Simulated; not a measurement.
## NiTe2 monolayer (1T): heat capacity C_V against temperature, fitted and tested on a withheld row

System: NiTe2 monolayer (1T), 1 Ni and 2 Te in the cell. Cell as run: a = 3.676, b = 3.676, c = 30.424 Å, angles 90.0, 90.0, 120.0°, 3 atoms. From the study “NiTe2 monolayer (1T): from the cell to its phonons”.

Method: DFT PBEsol, scalar-relativistic, plane waves, PAW. Settings shared by all rows: cutoff 420 eV, 15×15×1 k-mesh, 3×3×1 q-mesh, Methfessel-Paxton occupations, smearing width 0.15 eV. This run has no spin polarisation, although Ni can carry a moment. Values taken over the cell's volume include its vacuum. The program's warnings: symmetry narrowed by fft grid. The phonon runs are without spin polarisation, although Ni often carries a moment. In a sheet or slab the interpolated bending branch near Γ is rough, since the rotational sum rule isn't imposed. Spin-orbit coupling is left out, which can matter for the heavy elements here. The starting cell was built on a prototype and not taken from a measurement. These are harmonic frequencies at zero temperature: anharmonic shifts, linewidths and thermal expansion are left out.

Harmonic thermodynamic functions per atom, from the density of states. Interpolated from a 3×3×1 q mesh.

Results; the value marked ? is withheld:

```tsv
temperature (K)	heat capacity C_V (J/mol-atom/K)
0	0.00
100	17.92
200	22.60
300	23.82
400	?
500	24.52
600	24.64
700	24.71
800	24.76
900	24.80
1000	24.82
```

**Question.** Choose a law, fit it, and give the withheld heat capacity C_V (temperature = 400 K).

**Law.** At high temperature the harmonic heat capacity approaches 3R as C_V = 3R (1 − Θ²/20T² + b/T⁴), a parabola in 1/T², with Θ the second-moment Debye temperature. Only rows above 0.85 × 3R are used. In symbols, C_V = c0 + c1 w + c2 w², w = 10⁴/T², with heat capacity C_V in J/mol-atom/K.

**Fit.** Least squares on 8 rows gives c0 = 24.9249, c1 = -10.4293 and c2 = 4.515.

```tsv
temperature (K)	w	computed	fit	computed − fit
200	0.25	22.60	22.600	0.000
300	0.11111	23.82	23.822	-0.002
500	0.04	24.52	24.515	0.005
600	0.027778	24.64	24.639	0.001
700	0.020408	24.71	24.714	-0.004
800	0.015625	24.76	24.763	-0.003
900	0.012346	24.80	24.797	0.003
1000	0.01	24.82	24.821	-0.001
```

The intercept, 24.92, stands against 3R = 24.94 J/(mol K). From the linear term, Θ = √(−20 × 10⁴ c1 / c0) = 289 K.

**Prediction.** At temperature = 400 K, w = 0.0625, so the law predicts 24.291 J/mol-atom/K. The computed value is 24.29 J/mol-atom/K, within one unit of its last digit of the prediction. The row lies between fitted rows, so this is an interpolation. The miss is of the size of the rounding of the printed values.

Run time: 6 min on 8 threads of Arm Neoverse V1, shared host (DFPT phonons, PBEsol, NiTe2, 3 atoms, k-mesh 15×15×1, cutoff 420 eV, q-mesh 3×3×1).

[Logs are printed without paths, hosts, clocks, repeated set-up lines and the standing remarks that a program may print on its own settings, such as how far it seeks lower states.]

[Hosts, paths, dates, database ids (printed as entryN), source tags and the programs' standing remarks are cut or masked in the printed files.]
